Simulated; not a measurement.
## I(V) of Cu(111) / 3.5 Å vacuum / Zn(0001)

Aim: the current through Cu(111) / 3.5 Å vacuum / Zn(0001) against voltage, with the density solved under bias.

Method: plane-wave DFT, PBEsol, PAW files; density and current solved under bias between two reservoirs (Landauer), atoms on ideal sites; PAW set soft_1.

### 1. The starting structure

The cell holds 22 atoms: 12 Cu and 10 Zn. Cell: a = 2.556 Å, b = 2.556 Å, c = 64.651 Å, α = 90.0°, β = 90.0°, γ = 120.0°. It derives from Cu and Zn. Regions: left lead, 12 atoms (12 Cu); right lead, 10 atoms (10 Zn). Vacuum lies along c.

### 2. The bias sweep

The density is solved on a 9×9 mesh with one point along the slab's normal, since vacuum closes the cell; the transmission takes a finer 20×20 mesh, because tunnelling weighs small parts of the zone. The current is taken at 300 K, and the energy step of 0.036 eV resolves that Fermi function; the density is filled with the wider smearing of 0.1 eV, which the coarser mesh needs. The outer part of each lead acts as a reservoir. Both signs of the bias are run because the two electrodes differ.

input.yaml

```yaml
crystal:
  lattice:
    - [2.5561627297, 0.0, 0.0]
    - [-1.2780813649, 2.2137018601, 0.0]
    - [0.0, 0.0, 64.6505559986]
  atoms:
    - { symbol: Cu, position: [0.0, 0.0, 0.1082743975] }
    - { symbol: Cu, position: [0.3333333333, 0.6666666667, 0.1405571536] }
    - { symbol: Cu, position: [0.6666666667, 0.3333333333, 0.1728399097] }
    - { symbol: Cu, position: [0.0, 0.0, 0.2051226657] }
    - { symbol: Cu, position: [0.3333333333, 0.6666666667, 0.2374054218] }
    - { symbol: Cu, position: [0.6666666667, 0.3333333333, 0.2696881779] }
    - { symbol: Cu, position: [0.0, 0.0, 0.3019709339] }
    - { symbol: Cu, position: [0.3333333333, 0.6666666667, 0.33425369] }
    - { symbol: Cu, position: [0.6666666667, 0.3333333333, 0.3665364461] }
    - { symbol: Cu, position: [0.0, 0.0, 0.3988192022] }
    - { symbol: Cu, position: [0.3333333333, 0.6666666667, 0.4311019582] }
    - { symbol: Cu, position: [0.6666666667, 0.3333333333, 0.4633847143] }
    - { symbol: Zn, position: [0.6666666667, 0.3333333333, 0.5175219131] }
    - { symbol: Zn, position: [0.3333333333, 0.6666666667, 0.5591001008] }
    - { symbol: Zn, position: [0.6666666667, 0.3333333333, 0.6006782885] }
    - { symbol: Zn, position: [0.3333333333, 0.6666666667, 0.6422564762] }
    - { symbol: Zn, position: [0.6666666667, 0.3333333333, 0.6838346639] }
    - { symbol: Zn, position: [0.3333333333, 0.6666666667, 0.7254128516] }
    - { symbol: Zn, position: [0.6666666667, 0.3333333333, 0.7669910393] }
    - { symbol: Zn, position: [0.3333333333, 0.6666666667, 0.8085692271] }
    - { symbol: Zn, position: [0.6666666667, 0.3333333333, 0.8501474148] }
    - { symbol: Zn, position: [0.3333333333, 0.6666666667, 0.8917256025] }
kpoints:
  mp_grid: { grid: [9, 9, 1] }
hamiltonian:
  xc: pbesol
  pseudopotentials: { kind: paw, paw: { folder: soft_1 }, xc_functional: pbe }
scf:
  occupations: { method: fermi_dirac, width: 0.1 }
  max_iter: 80
output:
  current_voltage:
    leads: [[5, 6], [16, 18]]
    bias: [0.3, -0.3, 0.6, -0.6]
    kmesh: [20, 20]
    de: 0.036
    electrode_ends: [11, 12]
  write_potential: true
  write_density: true
  volumetric_format: npy
  elf: true
```

Launch:

```
$ dft run input.yaml --threads 4 --pin off --max-ram 15360MiB --backend cpu --events-out ev --progress --plain --runs-dir out
```

Numbers of over 12 decimals in the logs are rounded to 6 here.

The program printed:

```text
Engine: dft, aarch64-unknown-linux-gnu
Pseudopotentials: kind: paw
Pseudopotential: Cu, paw, valence charge 19, recommended cutoff 420 eV (normal), soft_1/Cu.paw
Pseudopotential: Zn, paw, valence charge 12, recommended cutoff 420 eV (normal), soft_1/Zn.paw
Functional definition: PBEsol
  exchange = pbesol_x
  correlation = pbesol_c
Crystal: 22 atoms, lattice volume = 365.830 Å³
Basis set: ecut = 420 eV, 7315 PW (Γ)
Bands: 209, of which v1, the nominal top of the filled ones, is band 174 counted from 1 (173 counted from 0)
Symmetry: 6 space group operations
Space group: P3m1 (ITA 156), of the structure as read, at distance tolerance 7.2e-5 Å
k-points: 12 of 81 (time reversal used)
Non-local potential: Cu, projectors of the file, l = 0: 3, l = 1: 2, l = 2: 3, l = 3: 1
Non-local potential: Zn, projectors of the file, l = 0: 2, l = 1: 2, l = 2: 3, l = 3: 1
PAW form: soft (Blöchl's): semilocal exchange-correlation on the pseudo side does not see the compensation charge
PAW frozen core: Cu, regenerated for the run's functional, and the local potential with it (the file was generated under x = pbe(κ = 0.804, μ = 0.219515), c = pbe(β = 0.066725))
PAW frozen core: Zn, regenerated for the run's functional, and the local potential with it (the file was generated under x = pbe(κ = 0.804, μ = 0.219515), c = pbe(β = 0.066725))
PAW one-centre angular grid: Cu, 590 points (default); XC on 64 Gauss nodes
PAW one-centre angular grid: Zn, 590 points (default); XC on 64 Gauss nodes
Initial density: superposition of atomic densities (neutral atoms: chi_scale 0, normalization atom)
Initial wavefunctions: pseudopotential atomic-orbital guess
Functional: x = pbesol(κ = 0.804, μ = 0.123457), c = pbesol(β = 0.046)
SCF iter   1: F=—  HF=-111887.176160 eV  |F-HF|=—  |Δ(HF+E_count)|=         —  Δρ=1.88e-1  dr2=7.98e1  ethr=3.10e-3  ⟨swp⟩=6.6  Hψ=10916  notcnv=0  defer=131
preconditioner: auto → LDOS  [metal: Δε(μ)=0.100 eV  Ē_g=9.494 eV  σ=0.100 eV  W_gap=0.23  n_scr=54 (ndim 8)  ℏωp=30.8 eV  f_vac=0.183  D(μ)=6.93/eV (n_scr^D=38)  β→1.0]
SCF iter   2: F=—  HF=-111987.850968 eV  |F-HF|=—  |Δ(HF+E_count)|=    1.01e2  Δρ=3.76e-1  dr2=4.02e3  ethr=3.10e-3  ⟨swp⟩=4.0  Hψ=8187  notcnv=0  defer=214  recentre
SCF iter   3: F=—  HF=-111875.694973 eV  |F-HF|=—  |Δ(HF+E_count)|=    1.12e2  Δρ=5.16e-2  dr2=2.93e2  ethr=3.10e-3  ⟨swp⟩=3.7  Hψ=6411  notcnv=0  defer=231
SCF iter   4: F=—  HF=-111873.357938 eV  |F-HF|=—  |Δ(HF+E_count)|=    2.34e0  Δρ=2.41e-2  dr2=1.78e0  ethr=3.10e-3  ⟨swp⟩=2.1  Hψ=3864  notcnv=0  defer=237
SCF iter   5: F=—  HF=-111873.122952 eV  |F-HF|=—  |Δ(HF+E_count)|=   2.35e-1  Δρ=5.55e-3  dr2=4.35e-1  ethr=5.11e-4  ⟨swp⟩=2.4  Hψ=4010  notcnv=0  defer=211
SCF iter   6: F=—  HF=-111873.102427 eV  |F-HF|=—  |Δ(HF+E_count)|=   2.05e-2  Δρ=3.38e-3  dr2=2.47e-1  ethr=1.25e-4  ⟨swp⟩=2.0  Hψ=3278  notcnv=0  defer=211
SCF iter   7: F=—  HF=-111873.106397 eV  |F-HF|=—  |Δ(HF+E_count)|=   3.97e-3  Δρ=2.63e-3  dr2=3.43e-2  ethr=7.10e-5  ⟨swp⟩=2.0  Hψ=2439  notcnv=0  defer=211
SCF iter   8: F=—  HF=-111873.104369 eV  |F-HF|=—  |Δ(HF+E_count)|=   2.03e-3  Δρ=1.11e-3  dr2=3.66e-2  ethr=9.85e-6  ⟨swp⟩=1.9  Hψ=3415  notcnv=0  defer=211
SCF iter   9: F=—  HF=-111873.103990 eV  |F-HF|=—  |Δ(HF+E_count)|=   3.79e-4  Δρ=1.62e-4  dr2=3.09e-3  ethr=9.85e-6  ⟨swp⟩=1.1  Hψ=2643  notcnv=0  defer=211
SCF iter  10: F=—  HF=-111873.103952 eV  |F-HF|=—  |Δ(HF+E_count)|=   3.85e-5  Δρ=8.14e-5  dr2=8.43e-5  ethr=8.87e-7  ⟨swp⟩=1.8  Hψ=2775  notcnv=0  defer=211
SCF iter  11: F=—  HF=-111873.103833 eV  |F-HF|=—  |Δ(HF+E_count)|=   1.18e-4  Δρ=3.43e-5  dr2=9.22e-6  ethr=2.42e-8  ⟨swp⟩=1.8  Hψ=3246  notcnv=0  defer=211
SCF iter  12: F=—  HF=-111873.103835 eV  |F-HF|=—  |Δ(HF+E_count)|=   1.38e-6  Δρ=4.60e-5  dr2=7.14e-6  ethr=2.65e-9  ⟨swp⟩=2.0  Hψ=3645  notcnv=0  defer=211
SCF iter  13: F=—  HF=-111873.103834 eV  |F-HF|=—  |Δ(HF+E_count)|=   9.78e-7  Δρ=7.83e-6  dr2=8.39e-7  ethr=2.05e-9  ⟨swp⟩=2.0  Hψ=3082  notcnv=0  defer=211
SCF iter  14: F=—  HF=-111873.103834 eV  |F-HF|=—  |Δ(HF+E_count)|=   4.91e-8  Δρ=4.07e-6  dr2=2.81e-7  ethr=2.41e-10  ⟨swp⟩=1.8  Hψ=2585  notcnv=0  defer=211
SCF iter  15: F=-111873.103834 eV  HF=-111873.103834 eV  |F-HF|=4.97e-8  |Δ(HF+E_count)|=   2.44e-8  Δρ=3.87e-6  dr2=5.19e-8  ethr=2.87e-11  ⟨swp⟩=14.0  Hψ=11179  notcnv=0
SCF 1 converged in 15 iterations: F = -111873.103834 eV  dr2 = 5.19e-8
[...]
bias +0 V, iteration  1: dr2 9.23e-2 eV, mean Fermi level 9.8186 eV
bias +0 V, iteration  2: dr2 6.17e-3 eV, mean Fermi level 9.8228 eV
bias +0 V, iteration  3: dr2 1.44e-3 eV, mean Fermi level 9.8229 eV
bias +0 V, iteration  4: dr2 1.36e-4 eV, mean Fermi level 9.8235 eV
bias +0 V, iteration  5: dr2 5.86e-5 eV, mean Fermi level 9.8235 eV
bias +0 V, iteration  6: dr2 1.35e-5 eV, mean Fermi level 9.8236 eV
bias +0 V, iteration  7: dr2 2.97e-6 eV, mean Fermi level 9.8236 eV
bias +0 V, iteration  8: dr2 1.78e-7 eV, mean Fermi level 9.8236 eV
bias +0 V, iteration  9: dr2 2.35e-8 eV, mean Fermi level 9.8236 eV
bias +0.3 V, iteration  1: dr2 7.71e0 eV, mean Fermi level 9.7820 eV
bias +0.3 V, iteration  2: dr2 2.22e0 eV, mean Fermi level 9.7999 eV
bias +0.3 V, iteration  3: dr2 1.66e-2 eV, mean Fermi level 9.8200 eV
bias +0.3 V, iteration  4: dr2 6.42e-5 eV, mean Fermi level 9.8221 eV
bias +0.3 V, iteration  5: dr2 2.02e-5 eV, mean Fermi level 9.8227 eV
[...]
bias -0.6 V, iteration  6: dr2 5.59e-5 eV, mean Fermi level 9.8244 eV
bias -0.6 V, iteration  7: dr2 1.48e-5 eV, mean Fermi level 9.8246 eV
bias -0.6 V, iteration  8: dr2 3.16e-6 eV, mean Fermi level 9.8246 eV
bias -0.6 V, iteration  9: dr2 9.22e-7 eV, mean Fermi level 9.8246 eV
bias -0.6 V, iteration 10: dr2 1.01e-8 eV, mean Fermi level 9.8246 eV
transmission: 154 of 1540 steps passed
transmission: 308 of 1540 steps passed
[...]
transmission: 1584 of 1584 steps passed
WARN: The output density's exchange-correlation potential varies sharply where the density is thin. Do not read a vacuum level from v_tot or v_xc, or from such a field of the output density. On a cell that repeats whose density bears no net charge and no dipole along the vacuum's axis use v_es (v_loc + v_h of the components); under efield.dipole_correction with no amplitude use v_es + v_field, which holds any externa [...]
SCF converged after 15 iterations
Free energy (F): -111873.103834 eV
Harris-Foulkes:  -111873.103834 eV  (|F-HF|=4.97e-8)
Internal energy: -111872.948092 eV  (E = F + TS)
E sigma→0 (E₀):  -111873.025963 eV
Entropy (-TS):   -0.155742 eV (-7.079 meV/atom)
Fermi energy:    9.812090 eV
--- Per-component energies (eV) ---
  E_band       = -5516.656638
  E_kinetic    = 4621.284580
  E_local      = -1467495.662793  (includes V_loc(G=0)·N_el)
  E_nonlocal   = 18870.954515
  E_hartree    = 726552.715919
  E_xc         = -1603.142862
  E_vxc        = -1583.457566  (∫ρ·V_xc dr)
  E_paw        = -39920.400164  (= ΣΔE_a)
  E_vpaw       = -13035.132499  (= ΣTr[D̂ρ^β])
  E_aug_tail   = 0.009241  (compensation charges beyond the density's cutoff)
  E_ewald      = 647090.845481
  E_core_change = 10.447990  (= ΣΔE_core)
  E_smearing   = -0.155742  (= −TS)
  E_closure    = -0.000000  (closes the sum)
  Σ components = -111873.103834   (vs F -111873.103834, Δ=0.00e0)
--- Band table (eV; the first three rows and the last of 12) ---
  k-point 0: bands = [... 170 lower, 7.9456, 7.9456, 8.0501, 8.0501, 8.1397, 8.1397, 8.1529, 8.2235, ... 31 higher]
  k-point 1: bands = [... 170 lower, 7.9128, 7.9526, 8.0287, 8.0574, 8.1485, 8.1741, 8.2273, 8.2353, ... 31 higher]
  k-point 2: bands = [... 170 lower, 8.0687, 8.1643, 8.2358, 8.2448, 8.2654, 8.3918, 8.6941, 9.0679, ... 31 higher]
  k-point 11: bands = [... 170 lower, 11.8261, 11.8457, 12.0217, 12.4904, 12.9841, 13.0058, 13.0106, 13.0109, ... 31 higher]
--- Current–voltage curve ---
  leads      : [5, 6] from 7.00 to 29.96 and [16, 18] from 33.46 to 57.65 Å, reservoirs outside 21.61 and 42.26
  electrodes : end at 29.96 and 33.46 Å
  density    : 228 bands, filled at a thermal energy of 1.000e-1 eV; current at 300 K
  bias (V)   current (A)   every other point   every other energy   edges, levels   drop (V)   electrons moved   misfit (meV)   iterations
        +0      0.0000e0            0.0000e0             0.0000e0        0.0000e0     +0.000            0.00e0          101.6   9
      +0.3     5.6484e-6           5.8530e-6            5.6479e-6      6.1676e-12     +0.210           3.24e-3           87.4   10
      -0.3    -5.3786e-6          -5.4914e-6           -5.3782e-6      8.6128e-12     -0.222          -2.98e-3          122.4   9
      +0.6     1.1459e-5           1.1550e-5            1.1459e-5      1.7581e-12     +0.421           6.70e-3          100.5   10
      -0.6    -1.0663e-5          -1.1297e-5           -1.0664e-5      2.3957e-13     -0.446          -5.69e-3          132.9   10
  At 0 V the conductance is 1.8415e-5 S, 3.2543e14 S/m².
```

Wall time 11 min (4 threads of Arm Neoverse V1, shared host); peak memory 2.6 GiB.

This step gave:

```
free energy                               : -111873.1038 eV
energy at zero smearing                   : -111873.0260 eV
Fermi energy                              : 9.812 eV
conductance at 0 V                        : 3.25e14 S/m²
conductance at 0 V per cell               : 0.2377 G₀
current at 0.3 V                          : 5.65e-6 A
voltage drop at 0.3 V                     : 0.2102 V
current at -0.3 V                         : -5.38e-6 A
voltage drop at -0.3 V                    : -0.2220 V
current at 0.6 V                          : 1.15e-5 A
voltage drop at 0.6 V                     : 0.4206 V
current at -0.6 V                         : -1.07e-5 A
voltage drop at -0.6 V                    : -0.4459 V
cell area                                 : 5.659 Å²
I/V at the lowest positive bias, per cell : 0.2430 G₀
```

Cell area 5.659 Å². The current through one cell, I by bias:

| bias (V) | current through one cell, I (μA) |
| --- | --- |
| -0.600 | -10.7 |
| -0.300 | -5.38 |
| 0.000 | 0 |
| 0.300 | 5.65 |
| 0.600 | 11.5 |

Curves for up to five of the biases; the window between the two Fermi levels is ±V/2. The transmission per spin, zone mean by energy, zero at the mean Fermi level; read off at these points:

| energy (eV) | 0 V | 0.3 V | -0.3 V | 0.6 V | -0.6 V |
| --- | --- | --- | --- | --- | --- |
| -0.576 | - | - | - | 0.210 | 0.229 |
| -0.540 | - | - | - | 0.209 | 0.232 |
| -0.468 | - | - | - | 0.209 | 0.234 |
| -0.432 | - | 0.208 | 0.222 | 0.212 | 0.233 |
| -0.396 | - | 0.212 | 0.220 | 0.215 | 0.229 |
| -0.360 | - | 0.219 | 0.220 | 0.217 | 0.225 |
| -0.288 | 0.221 | 0.220 | 0.215 | 0.228 | 0.220 |
| -0.252 | 0.229 | 0.222 | 0.215 | 0.232 | 0.219 |
| -0.216 | 0.221 | 0.230 | 0.214 | 0.235 | 0.217 |
| -0.144 | 0.222 | 0.237 | 0.228 | 0.240 | 0.216 |
| -0.108 | 0.230 | 0.239 | 0.219 | 0.243 | 0.216 |
| -0.072 | 0.234 | 0.238 | 0.218 | 0.245 | 0.225 |
| -0.036 | 0.237 | 0.239 | 0.224 | 0.247 | 0.230 |
| 0.000 | 0.239 | 0.242 | 0.231 | 0.252 | 0.223 |
| 0.036 | 0.237 | 0.244 | 0.236 | 0.250 | 0.226 |
| 0.072 | 0.240 | 0.246 | 0.240 | 0.254 | 0.233 |
| 0.108 | 0.243 | 0.252 | 0.243 | 0.256 | 0.239 |
| 0.144 | 0.245 | 0.250 | 0.246 | 0.256 | 0.243 |
| 0.216 | 0.256 | 0.255 | 0.250 | 0.256 | 0.247 |
| 0.252 | 0.259 | 0.254 | 0.251 | 0.251 | 0.247 |
| 0.288 | 0.261 | 0.256 | 0.255 | 0.250 | 0.244 |
| 0.360 | - | 0.256 | 0.261 | 0.254 | 0.237 |
| 0.396 | - | 0.254 | 0.258 | 0.255 | 0.243 |
| 0.432 | - | 0.256 | 0.246 | 0.259 | 0.248 |
| 0.468 | - | - | - | 0.262 | 0.251 |
| 0.540 | - | - | - | 0.276 | 0.252 |
| 0.576 | - | - | - | 0.279 | 0.248 |

The open channels of the leads at 0 V, zone mean by energy, zero at the Fermi level:

| energy (eV) | channels left | channels right |
| --- | --- | --- |
| -0.288 | 0.802 | 0.588 |
| -0.252 | 0.802 | 0.588 |
| -0.216 | 0.802 | 0.557 |
| -0.180 | 0.802 | 0.542 |
| -0.144 | 0.802 | 0.588 |
| -0.108 | 0.802 | 0.557 |
| -0.072 | 0.802 | 0.557 |
| -0.036 | 0.802 | 0.557 |
| 0.000 | 0.802 | 0.557 |
| 0.036 | 0.787 | 0.557 |
| 0.072 | 0.787 | 0.557 |
| 0.108 | 0.787 | 0.557 |
| 0.144 | 0.787 | 0.527 |
| 0.180 | 0.787 | 0.573 |
| 0.216 | 0.787 | 0.588 |
| 0.252 | 0.787 | 0.588 |
| 0.288 | 0.787 | 0.588 |

The Hartree potential energy less that at 0 V, planar mean by z:

| z (Å) | 0.3 V (eV) | -0.3 V (eV) | 0.6 V (eV) | -0.6 V (eV) |
| --- | --- | --- | --- | --- |
| 0.0 | -0.00906 | 0.00388 | -0.0168 | 0.00421 |
| 2.5 | 0.0630 | -0.0675 | 0.123 | -0.131 |
| 5.0 | 0.132 | -0.134 | 0.258 | -0.258 |
| 7.5 | 0.146 | -0.146 | 0.292 | -0.287 |
| 10.0 | 0.143 | -0.143 | 0.286 | -0.282 |
| 12.5 | 0.136 | -0.138 | 0.269 | -0.273 |
| 15.0 | 0.127 | -0.131 | 0.251 | -0.260 |
| 17.5 | 0.122 | -0.127 | 0.242 | -0.252 |
| 20.0 | 0.111 | -0.118 | 0.220 | -0.235 |
| 22.5 | 0.106 | -0.113 | 0.214 | -0.224 |
| 25.0 | 0.105 | -0.112 | 0.213 | -0.224 |
| 27.5 | 0.0950 | -0.0990 | 0.193 | -0.196 |
| 30.0 | 0.108 | -0.110 | 0.219 | -0.211 |
| 32.5 | -0.0680 | 0.0658 | -0.136 | 0.138 |
| 35.0 | -0.0730 | 0.0712 | -0.150 | 0.150 |
| 37.5 | -0.0839 | 0.0856 | -0.171 | 0.180 |
| 40.0 | -0.0855 | 0.0901 | -0.172 | 0.187 |
| 42.5 | -0.0990 | 0.104 | -0.198 | 0.210 |
| 45.0 | -0.104 | 0.112 | -0.207 | 0.226 |
| 47.5 | -0.107 | 0.116 | -0.218 | 0.229 |
| 50.0 | -0.131 | 0.134 | -0.263 | 0.261 |
| 52.5 | -0.135 | 0.141 | -0.269 | 0.274 |
| 55.0 | -0.139 | 0.147 | -0.278 | 0.284 |
| 57.5 | -0.148 | 0.153 | -0.295 | 0.297 |
| 60.0 | -0.135 | 0.135 | -0.265 | 0.253 |
| 62.5 | -0.0705 | 0.0656 | -0.137 | 0.121 |

Electrostatic potential energy in the ca plane at fractional y = 0.333, with atoms of Cu and Zn within 0.2 Å of it. With pseudopotentials it is smooth inside the atoms' cores, unlike the true potential.

Ten even steps from '0' (-60 eV) to '9' (13 eV), each cell a mean:
```
34799989999989996346999998534799998899997434
01589999999999983004899996201589999999995102
00489999999999972003899995100489999999984001
12699999999999984114899997302699999999996202
45899888999889997557999998645899998899998546
88999767998768999889999999988999986689999888
99998657898667999999999999999999976679999999
88999767998778999889999999878999986689999878
```
Columns run along c (16.0 Å, from fractional 0.37 to 0.61 of the cell; values clipped at the 3rd and 97th percentile), rows up along a (2.6 Å). Atoms in or near the plane, at fractional coordinates: Cu at (0.46, 0.67), Zn at (0.52, 0.67), Zn at (0.60, 0.67).

Valence density in the ca plane at fractional y = 0.333, with atoms of Cu and Zn within 0.2 Å of it. It is the smooth field of the valence electrons, not physical close to the nuclei.

Values in e/Å³, 5 rows by 16 columns, each cell a mean:
```
 7  0  0  0  0  0  8  0  0  2  3  0  0  0  0  4
29  0  0  0  0  1 32  1  0  8 11  0  0  0  1 18
 6  0  0  0  0  0  7  0  0  2  2  0  0  0  0  4
 0  0  1  0  1  0  0  0  0  0  0  0  1  0  0  0
 0  0  1  0  1  0  0  0  0  0  0  0  1  0  0  0
```
Columns run along c (16.0 Å, from fractional 0.37 to 0.61 of the cell), rows up along a (2.6 Å). Atoms in or near the plane, at fractional coordinates: Cu at (0.46, 0.67), Zn at (0.52, 0.67), Zn at (0.60, 0.67).

ELF in the ca plane at fractional y = 0.333, with atoms of Cu and Zn within 0.2 Å of it. It is the smooth field of the valence electrons, not physical close to the nuclei.

Ten even steps from '0' (0.00) to '9' (0.72), each cell a mean:
```
22223222232222322222211122101222333333222101
63223333333333322552211122000122455554221000
95223433333333322872211121000122456654221000
43223322333223322432211122000122344443221000
22222222232222222222211122211222333333222111
22232222222222232222221133333332222222233333
22332222222222233233321134444432222222234444
22232222232222232222221133323322222222233323
```
Columns run along c (16.0 Å, from fractional 0.37 to 0.61 of the cell), rows up along a (2.6 Å). Atoms in or near the plane, at fractional coordinates: Cu at (0.46, 0.67), Zn at (0.52, 0.67), Zn at (0.60, 0.67).

The biased cycles converged, and the potential of a lead differs from one period to the next by at most 133 meV, more than the few hundredths of an eV wanted.

By hand: at 0.6 V the transmission averages 0.246 per spin between −V/2 and V/2, so I ≈ G0 T V = 7.748×10⁻⁵ S × 0.246 × 0.6 V = 1.1e-5 A, against 1.1e-5 A from the program's sum.

### 3. Slope of the curve

This step: plane-wave DFT, PBEsol, PAW files; density and current solved under bias between two reservoirs (Landauer), differences of the sweep; PAW set soft_1.

Table of dI/dV by differences by bias:

| bias (V) | dI/dV by differences (G0 a cell) |
| --- | --- |
| -0.450 | 0.227 |
| -0.150 | 0.231 |
| 0.150 | 0.243 |
| 0.450 | 0.250 |

Rectification, by row:

| \|V\| (V) | I(+V) / \|I(-V)\| |
| --- | --- |
| 0.3 | 1.05 |
| 0.6 | 1.075 |

### 4. Outcome

| Property | Result |
| --- | --- |
| conductance at 0 V | 3.3e14 S/m² |
| current density at -0.6 V | -1.88e14 A/m² |
| current density at -0.3 V | -9.51e13 A/m² |
| current density at 0.3 V | 9.98e13 A/m² |
| current density at 0.6 V | 2.03e14 A/m² |
| voltage drop at 0.6 V | 0.421 V |

The junction passes 2.0e14 A/m² at 0.6 V and has a conductance of 3.3e14 S/m² at 0 V. With 0.24 G0 per surface cell the junction lies between tunnelling and contact. 70.1 % of the bias falls between the cuts in the two leads at 0.6 V, the rest at the reservoirs. From 0.3 to 0.6 V in size, I/V changes by a factor of 1.0 on the positive branch (near linear) and 0.99 on the negative one (near linear). At ±0.6 V the two directions differ by 7.5 % (2.2 % on the half mesh), too little to show a rectification. The leads' potential fails to repeat by up to 133 meV, more than the few hundredths of an eV wanted. On every other k-point the current differs by up to 5.9 % (at -0.6 V), a sign, though no proof, that the mesh serves. Zn(0001) is compressed by 4.1 % in plane to fit Cu(111), at its own atomic volume.

[Logs are printed without paths, hosts, clocks, repeated set-up lines and the standing remarks that a program may print on its own settings, such as how far it seeks lower states.]

[Hosts, paths, dates, database ids (printed as entryN), source tags and the programs' standing remarks are cut or masked in the printed files.]
